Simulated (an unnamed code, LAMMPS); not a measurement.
# Glassy 69SiO2-19Al2O3-6SrO-6Li2O (mol %) (106 atoms) in motion, part 2 of 3

How do the atoms of glassy 69SiO2-19Al2O3-6SrO-6Li2O (mol %) (106 atoms) move, and what local order do they keep?

unnamed code; Kohn-Sham DFT, PBE, PAW (set soft_2), plane waves.

The cell: 22 Si, 12 Al, 2 Sr, 4 Li and 66 O. The quench rate of 50 K/ps far exceeds what a furnace or splat quench reaches. The starting topology of bonds comes from the classical model. Sampling is at Γ alone, for a cell whose shortest periodic width is 11 Å.

So far. Step 3 (Dynamics started at 300 K): Mean square displacement from the first frame to the last: Si 0.075 Å², Al 0.057 Å², Sr 0.20 Å², Li 0.92 Å², O 0.12 Å².

### 3. Dynamics started at 300 K (continued)

Table of mean square displacement by time lag:

| time lag (fs) | Al (Å²) | Li (Å²) | O (Å²) | Si (Å²) | Sr (Å²) |
| --- | --- | --- | --- | --- | --- |
| 1.0 | 3.4e-5 | 1.6e-4 | 6.2e-5 | 4.0e-5 | 1.2e-5 |
| 8.0 | 0.00207 | 0.0105 | 0.00374 | 0.00239 | 7.9e-4 |
| 12.0 | 0.00441 | 0.0233 | 0.00779 | 0.00492 | 0.00176 |
| 20.0 | 0.0103 | 0.0618 | 0.0175 | 0.0105 | 0.00488 |
| 28.0 | 0.0158 | 0.112 | 0.0271 | 0.0150 | 0.00951 |
| 36.0 | 0.0199 | 0.168 | 0.0365 | 0.0184 | 0.0156 |
| 40.0 | 0.0215 | 0.197 | 0.0411 | 0.0202 | 0.0192 |
| 48.0 | 0.0242 | 0.253 | 0.0497 | 0.0239 | 0.0272 |
| 55.0 | 0.0265 | 0.298 | 0.0562 | 0.0275 | 0.0349 |
| 59.0 | 0.0279 | 0.323 | 0.0595 | 0.0295 | 0.0396 |
| 67.0 | 0.0306 | 0.368 | 0.0664 | 0.0335 | 0.0495 |
| 75.0 | 0.0329 | 0.408 | 0.0742 | 0.0372 | 0.0598 |
| 83.0 | 0.0349 | 0.441 | 0.0822 | 0.0403 | 0.0702 |
| 87.0 | 0.0359 | 0.455 | 0.0860 | 0.0418 | 0.0754 |
| 95.0 | 0.0382 | 0.477 | 0.0928 | 0.0448 | 0.0858 |

Over the second half of 190 fs the temperature averages 377 K, falling from about 401 to 352 K (means over the first and last quarter of that half). The conserved energy stays within 0.14 meV/atom, peak to peak. From first frame to last Li has the largest mean square displacement, 0.92 Å² at the end; the farthest move is 1.48 Å. The mean temperature of 377 K lies well off the 300 K of the input, so the thermostat hasn't yet brought the run to equilibrium. The count of bonds goes from 156 in the first frame to 160 in the last, by one set of cutoffs: 2 pairs passed out of them and 6 came within. The run spans 0.19 ps, too short for its means to be equilibrium values.

### 4. Distances and neighbours late in the run

The g(r) is a mean over the second half; what follows it is taken at the last frame.

Density 2.56 g/cm³, 13.46 Å³ an atom.

Mean of 13 frames. Pair distribution functions g(r), in bins of 0.2 Å:

| r (Å) | total | O-O | O-Si | O-Al | O-Li | O-Sr | Si-Si |
| --- | --- | --- | --- | --- | --- | --- | --- |
| 1.50 | 0.62 | 0.00 | 2.42 | 0.00 | 0.00 | 0.00 | 0.00 |
| 1.70 | 3.58 | 0.00 | 10.13 | 6.75 | 0.42 | 0.00 | 0.00 |
| 1.90 | 0.69 | 0.00 | 0.18 | 3.71 | 2.44 | 0.00 | 0.00 |
| 2.10 | 0.18 | 0.00 | 0.00 | 0.38 | 2.73 | 0.00 | 0.00 |
| 2.30 | 0.08 | 0.01 | 0.00 | 0.01 | 0.76 | 1.69 | 0.00 |
| 2.50 | 0.57 | 1.23 | 0.00 | 0.02 | 0.46 | 1.70 | 0.00 |
| 2.70 | 1.70 | 4.03 | 0.06 | 0.20 | 0.31 | 1.87 | 0.00 |
| 2.90 | 0.99 | 1.63 | 0.10 | 0.19 | 0.53 | 1.34 | 1.73 |
| 3.10 | 1.05 | 1.10 | 0.25 | 0.55 | 0.60 | 0.76 | 4.11 |
| 3.30 | 0.91 | 0.74 | 0.73 | 0.92 | 0.86 | 0.70 | 1.25 |
| 3.50 | 0.81 | 0.53 | 1.13 | 1.19 | 1.48 | 0.11 | 0.02 |
| 3.70 | 0.88 | 0.56 | 1.27 | 1.17 | 1.22 | 0.74 | 0.00 |
| 3.90 | 0.98 | 0.67 | 1.51 | 1.23 | 0.96 | 0.83 | 0.25 |
| 4.10 | 1.12 | 0.62 | 1.99 | 1.29 | 1.18 | 1.09 | 0.71 |
| 4.30 | 1.18 | 0.74 | 1.59 | 1.79 | 1.65 | 0.91 | 0.81 |
| 4.50 | 1.07 | 0.96 | 0.99 | 1.43 | 1.07 | 1.29 | 1.62 |
| 4.70 | 0.97 | 1.23 | 0.66 | 0.69 | 0.73 | 1.62 | 1.16 |
| 4.90 | 1.03 | 1.30 | 0.69 | 0.78 | 0.58 | 1.22 | 1.44 |
| 5.10 | 1.15 | 1.58 | 0.76 | 0.81 | 0.93 | 1.29 | 1.51 |
| 5.30 | 1.02 | 1.33 | 0.80 | 0.73 | 0.86 | 0.79 | 1.06 |
| 5.50 | 0.95 | 1.04 | 0.85 | 0.74 | 0.86 | 0.92 | 1.20 |

Bonds by pair of elements; cutoffs follow the first minimum of g(r), held within bounds set by covalent radii, and pairs that aren't listed don't count as bonded:

| pair A-B | cutoff (Å) | bonds | mean length (Å) | spread (Å) | shortest (Å) | B about A | A about B |
| --- | --- | --- | --- | --- | --- | --- | --- |
| O-Si | 2.16 | 88 | 1.65 | 0.053 | 1.55 | 1.33 | 4 |
| O-Al | 2.38 | 49 | 1.8 | 0.096 | 1.66 | 0.742 | 4.08 |
| O-Li | 2.58 | 13 | 2.07 | 0.156 | 1.82 | 0.197 | 3.25 |
| O-Sr | 3.05 | 10 | 2.62 | 0.199 | 2.29 | 0.152 | 5 |

How many atoms have how many bonded neighbours:

| element | mean | 2 | 3 | 4 | 5 |
| --- | --- | --- | --- | --- | --- |
| Al | 4.08 | 0 | 0 | 11 | 1 |
| Li | 3.25 | 0 | 3 | 1 | 0 |
| O | 2.42 | 38 | 28 | 0 | 0 |
| Si | 4 | 0 | 0 | 22 | 0 |
| Sr | 5 | 0 | 0 | 0 | 2 |

Bond angles (no mean is given where the spread exceeds 20°):

| angle | count | mean (°) | spread (°) |
| --- | --- | --- | --- |
| O-Si-O | 132 | 109 | 5.9 |
| O-Al-O | 76 | 109 | 13.9 |
| Al-O-Si | 37 | 131 | 12.3 |
| Si-O-Si | 29 | 140 | 14.9 |
| O-Sr-O | 20 | - | - |

Oxygen atoms by the number of network formers (Si, P, Ge, B, Al, As, Ga) bound to them:

| network formers bound to O | O atoms | per cent |
| --- | --- | --- |
| 0 | 0 | 0 |
| 1 | 3 | 4.5 |
| 2 | 55 | 83.3 |
| 3 | 8 | 12.1 |

Network units: each former by its oxygen neighbours and how many of them bridge to another former:

| former | O neighbours | bridging O | atoms |
| --- | --- | --- | --- |
| Si | 4 | 3 | 2 |
| Si | 4 | 4 | 20 |
| Al | 4 | 3 | 1 |
| Al | 4 | 4 | 10 |
| Al | 5 | 5 | 1 |

Bond length by coordination (bonds to H left out):

| element | coordination | atoms | mean bond length (Å) |
| --- | --- | --- | --- |
| Al | 4 | 11 | 1.78 |
| Al | 5 | 1 | 1.94 |
| Li | 3 | 3 | 2.04 |
| Li | 4 | 1 | 2.14 |
| O | 2 | 38 | 1.66 |
| O | 3 | 28 | 1.91 |

Rings of the network by King's shortest-path rule, up to 12 atoms, one path for each pair of neighbours; H, halogens, alkali and alkaline-earth atoms are left out, and the last column divides by all other atoms, bonded or not:

| ring size (atoms) | rings | per network atom |
| --- | --- | --- |
| 4 | 1 | 0.01 |
| 6 | 5 | 0.05 |
| 8 | 9 | 0.09 |
| 10 | 22 | 0.22 |
| 12 | 28 | 0.28 |

With the cutoffs above, 92 % of Al atoms have 4, 75 % of Li atoms have 3, 58 % of O atoms have 2 and all Si atoms have 4 bonded neighbours. The O-Si-O angle averages 109° with a spread of 6°. 83 % of the oxygens bridge two formers (Si and Al) and 4 % are non-bridging; 12 % join three. The commonest Si unit has 4 oxygens, 4 of them shared with other formers (20 of 22 atoms). Rings of 12 atoms are the most common (43 % of those counted); sizes run from 4 to 12, where the search stops.

### 5. Single point at the last frame

The last frame is solved again with fuller output, to read the electronic structure of a thermally displaced geometry.

File input.yaml:

```yaml
crystal:
  lattice:
    - [11.2565, 0.0, 0.0]
    - [0.0, 11.2565, 0.0]
    - [0.0, 0.0, 11.2565]
  atoms:
    - { symbol: Si, position: [0.47747, 0.40664, 0.23236] }
    - { symbol: Si, position: [0.82195, 0.24692, 0.08442] }
    - { symbol: Si, position: [0.95993, 0.50185, 0.33748] }
    - { symbol: Si, position: [0.36581, 0.53478, 0.46942] }
    - { symbol: Si, position: [0.84702, 0.51901, 0.00749] }
    - { symbol: Si, position: [0.43886, 0.12104, 0.21338] }
    - { symbol: Si, position: [0.10371, 0.26525, 0.31133] }
    - { symbol: Si, position: [0.69525, 0.60933, 0.62199] }
    - { symbol: Si, position: [0.2676, 0.78481, 0.48041] }
    - { symbol: Si, position: [0.18455, 0.08985, 0.12727] }
    - { symbol: Si, position: [0.41401, 0.76588, 0.84525] }
    - { symbol: Si, position: [0.4677, 0.96722, 0.44029] }
    - { symbol: Si, position: [0.14758, 0.27906, 0.78236] }
    - { symbol: Si, position: [0.09359, 0.86423, 0.26487] }
    - { symbol: Si, position: [0.82901, 0.93878, 0.33622] }
    - { symbol: Si, position: [0.00516, 0.09501, 0.93185] }
    - { symbol: Si, position: [0.47218, 0.52152, 0.73361] }
    - { symbol: Si, position: [0.77788, 0.93119, 0.8793] }
    - { symbol: Si, position: [0.07954, 0.06373, 0.66086] }
    - { symbol: Si, position: [0.6426, 0.75814, 0.39331] }
    - { symbol: Si, position: [0.68356, 0.0224, 0.11033] }
    - { symbol: Si, position: [0.76795, 0.35171, 0.59822] }
    - { symbol: Al, position: [0.42845, 0.25335, 0.74476] }
    - { symbol: Al, position: [0.89927, 0.14961, 0.47136] }
    - { symbol: Al, position: [0.55778, 0.1908, 0.52953] }
    - { symbol: Al, position: [0.72541, 0.31321, 0.33016] }
    - { symbol: Al, position: [0.15048, 0.7932, 0.74336] }
    - { symbol: Al, position: [0.54693, 0.98974, 0.72435] }
    - { symbol: Al, position: [0.25295, 0.23354, 0.53632] }
    - { symbol: Al, position: [0.09762, 0.47373, 0.57476] }
    - { symbol: Al, position: [0.05637, 0.63295, 0.14793] }
    - { symbol: Al, position: [0.89198, 0.69586, 0.80851] }
    - { symbol: Al, position: [0.70098, 0.55414, 0.22574] }
    - { symbol: Al, position: [0.95443, 0.45116, 0.78419] }
    - { symbol: Sr, position: [0.29067, 0.48278, 0.96408] }
    - { symbol: Sr, position: [0.37779, 0.69078, 0.1863] }
    - { symbol: Li, position: [0.94055, 0.64009, 0.56196] }
    - { symbol: Li, position: [0.13275, 0.79841, 0.9708] }
    - { symbol: Li, position: [0.3412, 0.10004, 0.89496] }
    - { symbol: Li, position: [0.66655, 0.75096, 0.99636] }
    - { symbol: O, position: [0.62923, 0.41335, 0.24097] }
    - { symbol: O, position: [0.85827, 0.54853, 0.86241] }
    - { symbol: O, position: [0.14029, 0.22179, 0.17478] }
    - { symbol: O, position: [0.46817, 0.8581, 0.74494] }
    - { symbol: O, position: [0.0403, 0.39858, 0.27648] }
    - { symbol: O, position: [0.54519, 0.86783, 0.37415] }
    - { symbol: O, position: [0.97259, 0.53851, 0.06231] }
    - { symbol: O, position: [0.53084, 0.02627, 0.55902] }
    - { symbol: O, position: [0.90301, 0.99378, 0.90399] }
    - { symbol: O, position: [0.43058, 0.46121, 0.36007] }
    - { symbol: O, position: [0.01024, 0.1754, 0.37213] }
    - { symbol: O, position: [0.27361, 0.81325, 0.85181] }
    - { symbol: O, position: [0.95293, 0.08732, 0.60427] }
    - { symbol: O, position: [0.22789, 0.26866, 0.38384] }
    - { symbol: O, position: [0.09559, 0.93532, 0.71634] }
    - { symbol: O, position: [0.81944, 0.2433, 0.22504] }
    - { symbol: O, position: [0.97533, 0.9173, 0.33826] }
    - { symbol: O, position: [0.04484, 0.54492, 0.69565] }
    - { symbol: O, position: [0.082, 0.38216, 0.86537] }
    - { symbol: O, position: [0.17616, 0.80793, 0.37802] }
    - { symbol: O, position: [0.15875, 0.32498, 0.63552] }
    - { symbol: O, position: [0.20398, 0.74468, 0.6018] }
    - { symbol: O, position: [0.61047, 0.66905, 0.27891] }
    - { symbol: O, position: [0.61013, 0.21336, 0.3892] }
    - { symbol: O, position: [0.48064, 0.74603, 0.96939] }
    - { symbol: O, position: [0.72893, 0.48385, 0.54846] }
    - { symbol: O, position: [0.20779, 0.61707, 0.10257] }
    - { symbol: O, position: [0.60639, 0.576, 0.73147] }
    - { symbol: O, position: [0.45421, 0.39152, 0.79083] }
    - { symbol: O, position: [0.77517, 0.81298, 0.37762] }
    - { symbol: O, position: [0.44138, 0.48571, 0.1208] }
    - { symbol: O, position: [0.65163, 0.27111, 0.63585] }
    - { symbol: O, position: [0.05745, 0.15407, 0.80472] }
    - { symbol: O, position: [0.12832, 0.05076, 0.99771] }
    - { symbol: O, position: [0.40974, 0.06682, 0.35182] }
    - { symbol: O, position: [0.63308, 0.69634, 0.52191] }
    - { symbol: O, position: [0.81995, 0.2881, 0.4816] }
    - { symbol: O, position: [0.34597, 0.90525, 0.49177] }
    [... 22 atom lines left out ...]
    - { symbol: O, position: [0.05231, 0.7971, 0.13981] }
    - { symbol: O, position: [0.79579, 0.04275, 0.42814] }
    - { symbol: O, position: [0.81633, 0.6759, 0.67006] }
    - { symbol: O, position: [0.17418, 0.97898, 0.21687] }
    - { symbol: O, position: [0.6796, 0.93729, 0.98715] }
    - { symbol: O, position: [0.43931, 0.2633, 0.22013] }
kpoints:
  mp_grid: { grid: [1, 1, 1] }
hamiltonian:
  xc: pbe
scf:
  occupations: { method: gaussian, width: 0.025 }
output:
  forces: true
  stress: true
  populations: intrinsic
  dos:
    method: { smearing: { sigma: 0.08 } }
    de: 0.1
    projected: { site_lists: { Al: [Al], Li: [Li], O: [O], Si: [Si], Sr: [Sr] } }
  eigenvalues: true
  write_density: true
  write_potential: true
  volumetric_format: npy
  elf: true
```

Run with:

```
> dft run input.yaml --threads 4 --pin off --max-ram 8192MiB --backend cpu --events-out ev --progress --plain --runs-dir out
```

Numbers of over 12 decimals in the logs are rounded to 6 here.

The program printed:

```text
[...]
Crystal: 106 atoms, lattice volume = 1426.298 Å³
Basis set: ecut = 420 eV, 27825 PW (Γ), exchange–correlation on 160×160×160 points (8 copies of the dense FFT grid, shifted against one another)
Bands: 382, of which v1, the nominal top of the filled ones, is band 276 counted from 1 (275 counted from 0)
Symmetry: 1 space group operations
[...]
k-points: 1
[...]
SCF iter   1: F=—  HF=-65917.309915 eV  |F-HF|=—  |Δ(HF+E_count)|=         —  Δρ=2.03e-3  dr2=8.66e-2  ethr=1.77e-3  ⟨swp⟩=7.0  Hψ=1980  notcnv=0  defer=57
[...]
SCF iter   9: F=-65917.311495 eV  HF=-65917.311495 eV  |F-HF|=5.37e-9  |Δ(HF+E_count)|=   5.09e-8  Δρ=1.89e-6  dr2=4.59e-8  ethr=1.81e-11  ⟨swp⟩=19.0  Hψ=3612  notcnv=0
SCF 1 converged in 9 iterations: F = -65917.311495 eV  dr2 = 4.59e-8
[...]
SCF converged after 9 iterations
Free energy (F): -65917.311495 eV
[...]
Internal energy: -65917.311495 eV  (E = F + TS)
E sigma→0 (E₀):  -65917.311495 eV
Fermi energy:    5.190704 eV
[...]
--- Forces (eV/Å), atoms counted from 1 ---
  atom   1  Si     0.30284507    -1.39607564     0.43622776
  atom   2  Si     0.63733577     0.14801139    -2.00235855
  atom   3  Si    -0.13613956    -1.39851299     1.02413676
  atom   4  Si    -0.36045679    -1.11492067     0.25337313
  atom   5  Si    -2.18176827    -2.40471532     0.81869192
  atom   6  Si    -2.26113957     1.16232027     1.21764698
  atom   7  Si    -0.70829877     0.62718656    -0.72792996
  atom   8  Si     0.39767834    -0.29590002    -0.50407201
  atom   9  Si     1.59711706    -0.73822911     1.37817949
  atom  10  Si     0.79978189     0.89748116     0.90770892
  atom  11  Si    -0.70686038     0.46918348    -0.16253002
  atom  12  Si    -2.12057649    -0.39077374     0.79966099
  atom  13  Si    -0.76746521     1.44203186    -0.22810804
  atom  14  Si    -1.43365101     1.13531299     0.73947263
[...]
atom 105  O     -0.81373692     0.46609293     2.75424811
  atom 106  O      0.35351456     1.56417922    -0.29131373
  max |Σ_I F_I| component: 7.14e-5 eV/Å
--- Stress (GPa, compression-positive) ---
       -1.127519       0.601214      -0.358055
        0.601220       0.952850       1.084161
       -0.358049       1.084164      -1.274621
  P = ⅓ Tr σ = -0.4831 GPa (-4.831 kbar)
--- Band table (eV) ---
[...]
--- intrinsic populations: 106 sites ---
  site symbol       q [e]
     0     Si      2.3224
     1     Si      2.2768
     2     Si      2.2897
[...]
105      O      6.8698
  spilling = 0.000000 (of n_electrons = 552.000000)
```

It took 25 s on 4 threads of Arm Neoverse V1, shared host; peak memory 1.9 GiB.

The run gave:

| Item | Value |
| --- | --- |
| free energy | -65917.3115 eV |
| free energy per atom | -621.8614 eV/atom |
| SCF cycles | 9 |
| pressure | -0.4831 GPa |
| r.m.s. force component | 0.9325 eV/Å |
| longest force | 4.321 eV/Å |
| Fermi energy | 5.191 eV |
| gap (highest filled to lowest empty level) | 3.678 eV |

Neighbours are counted within 2.16 Å (O-Si), 2.38 Å (O-Al), 2.58 Å (O-Li), 3.05 Å (O-Sr), the cutoffs taken from the dynamics.

Length of the force by element and coordination:

| element | coordination | atoms | mean length of the force (eV/Å) | spread | least | most |
| --- | --- | --- | --- | --- | --- | --- |
| Al | all | 12 | 1.49 | 0.677 | 0.592 | 2.48 |
| Al | 4 | 11 | 1.53 | 0.696 | 0.592 | 2.48 |
| Al | 5 | 1 | 1.09 | 0 | 1.09 | 1.09 |
| Li | all | 4 | 0.429 | 0.0863 | 0.341 | 0.530 |
| Li | 3 | 3 | 0.406 | 0.088 | 0.341 | 0.530 |
| Li | 4 | 1 | 0.499 | 0 | 0.499 | 0.499 |
| O | all | 66 | 1.33 | 0.787 | 0.312 | 4.32 |
| O | 2 | 38 | 1.27 | 0.843 | 0.312 | 4.32 |
| O | 3 | 28 | 1.42 | 0.696 | 0.567 | 3.35 |
| Si | all | 22 | 1.85 | 0.646 | 0.707 | 3.35 |
| Sr | all | 2 | 0.645 | 0.268 | 0.377 | 0.913 |

Intrinsic-atomic-orbital charges by element and coordination:

| element | coordination | atoms | mean charge (e) | spread | least | most |
| --- | --- | --- | --- | --- | --- | --- |
| Al | all | 12 | 1.33 | 0.034 | 1.26 | 1.38 |
| Al | 4 | 11 | 1.34 | 0.0354 | 1.26 | 1.38 |
| Al | 5 | 1 | 1.32 | 0 | 1.32 | 1.32 |
| Li | all | 4 | 0.837 | 0.0225 | 0.809 | 0.866 |
| Li | 3 | 3 | 0.846 | 0.0183 | 0.822 | 0.866 |
| Li | 4 | 1 | 0.809 | 0 | 0.809 | 0.809 |
| O | all | 66 | -0.919 | 0.0755 | -1.34 | -0.809 |
| O | 2 | 38 | -0.890 | 0.0226 | -0.950 | -0.850 |
| O | 3 | 28 | -0.958 | 0.101 | -1.34 | -0.809 |
| Si | all | 22 | 1.71 | 0.0329 | 1.62 | 1.75 |
| Sr | all | 2 | 1.82 | 0.0096 | 1.81 | 1.83 |

Density of states as counts of states in windows of 1 eV (from the Fermi level), total and the larger projections:

| from (eV) | to (eV) | total | O p | Si p |
| --- | --- | --- | --- | --- |
| -10 | -9 | 17.2 | 12.1 | 1.5 |
| -9 | -8 | 28.2 | 21.2 | 3.7 |
| -8 | -7 | 32.7 | 25.3 | 4.0 |
| -7 | -6 | 44.6 | 35.9 | 3.9 |
| -6 | -5 | 62.6 | 54.1 | 3.0 |
| -5 | -4 | 73.3 | 67.3 | 1.8 |
| -4 | -3 | 73.7 | 69.5 | 1.1 |
| -3 | -2 | 41.8 | 40.0 | 0.4 |
| -2 | -1 | 2.6 | 2.5 | 0.0 |
| -1 | 1 | 0.0 | 0.0 | 0.0 |
| 1 | 2 | 2.0 | 0.1 | 0.0 |
| 2 | 3 | 0.3 | 0.0 | 0.0 |
| 3 | 4 | 12.9 | 1.6 | 1.7 |
| 4 | 5 | 30.9 | 3.1 | 5.3 |

The curve was stored every 0.10 eV, coarse against its broadening of 0.08 eV, so these counts are rough.

Between -26 and -10 eV lie 163 more states.

The levels nearest the highest filled one (over half full), pooled over k-points and spins:

| level less the highest filled one (eV) | occupation |
| --- | --- |
| -0.407 | 2 |
| -0.342 | 2 |
| -0.308 | 2 |
| -0.237 | 2 |
| -0.191 | 2 |
| 0 | 2 |
| 3.68 | 0 |
| 4.92 | 0 |
| 5.15 | 0 |
| 5.30 | 0 |
| 5.46 | 0 |
| 5.60 | 0 |

Valence density in the ac plane at fractional y = 0.490, with atoms of Si and Al and Sr and O within 0.2 Å of it. It is the smooth field of the valence electrons, not physical close to the nuclei.

Values in e/Å³, 13 rows by 16 columns, each cell a mean:
```
0.1 0.0 0.1 0.9 2.3 2.1 0.3 0.0 0.0 0.0 0.0 0.0 0.2 0.4 0.3 0.2
0.1 0.1 0.1 0.2 0.7 0.5 0.1 0.1 0.0 0.0 0.0 0.0 0.2 0.9 0.8 0.2
0.2 0.1 0.0 0.0 0.0 0.1 0.2 0.4 0.2 0.1 0.1 0.0 0.1 0.4 0.4 0.1
1.1 0.7 0.1 0.0 0.0 0.0 0.2 0.3 0.3 0.3 0.2 0.1 0.0 0.1 0.1 0.3
0.7 0.6 0.1 0.1 0.0 0.1 0.8 1.9 0.4 0.1 0.2 0.4 0.2 0.1 0.1 0.2
0.5 0.1 0.2 0.9 0.6 0.3 1.9 4.3 0.7 0.1 0.5 4.3 2.5 0.2 0.1 0.5
2.4 0.3 0.6 4.7 3.1 0.5 0.4 0.4 0.1 0.0 0.2 1.8 1.1 0.1 0.6 4.5
0.8 0.1 0.1 0.7 0.6 0.4 1.4 1.2 0.1 0.0 0.0 0.1 0.1 0.2 0.4 1.4
0.3 0.1 0.0 0.0 0.0 0.2 2.2 2.4 0.3 0.1 0.1 0.2 1.8 3.5 0.8 0.2
0.3 0.2 0.0 0.0 0.0 0.1 0.3 0.4 0.2 0.3 0.5 0.3 1.6 3.0 0.6 0.2
0.1 0.1 0.0 0.0 0.0 0.1 0.9 1.6 0.4 0.2 0.3 0.2 0.2 0.1 0.1 0.1
0.5 0.1 0.0 0.1 0.1 0.2 2.6 4.5 0.6 0.0 0.1 0.2 0.2 0.2 0.3 1.0
0.6 0.1 0.0 0.4 1.4 1.0 0.4 0.4 0.1 0.0 0.0 0.1 0.3 0.2 0.5 1.3
```
Columns run along a (11.3 Å), rows up along c (11.3 Å). Atoms in or near the plane, at fractional coordinates: Si at (0.96, 0.34), Al at (0.10, 0.57), Sr at (0.29, 0.96), O at (0.73, 0.55), O at (0.44, 0.12), O at (0.98, 0.48), O at (0.45, 0.59), O at (0.82, 0.30), O at (0.23, 0.49).

[end of part 2 of 3]

[Logs are printed without paths, hosts, clocks, repeated set-up lines and the standing remarks that a program may print on its own settings, such as how far it seeks lower states.]

[Hosts, paths, dates, database ids (printed as entryN), source tags and the programs' standing remarks are cut or masked in the printed files.]
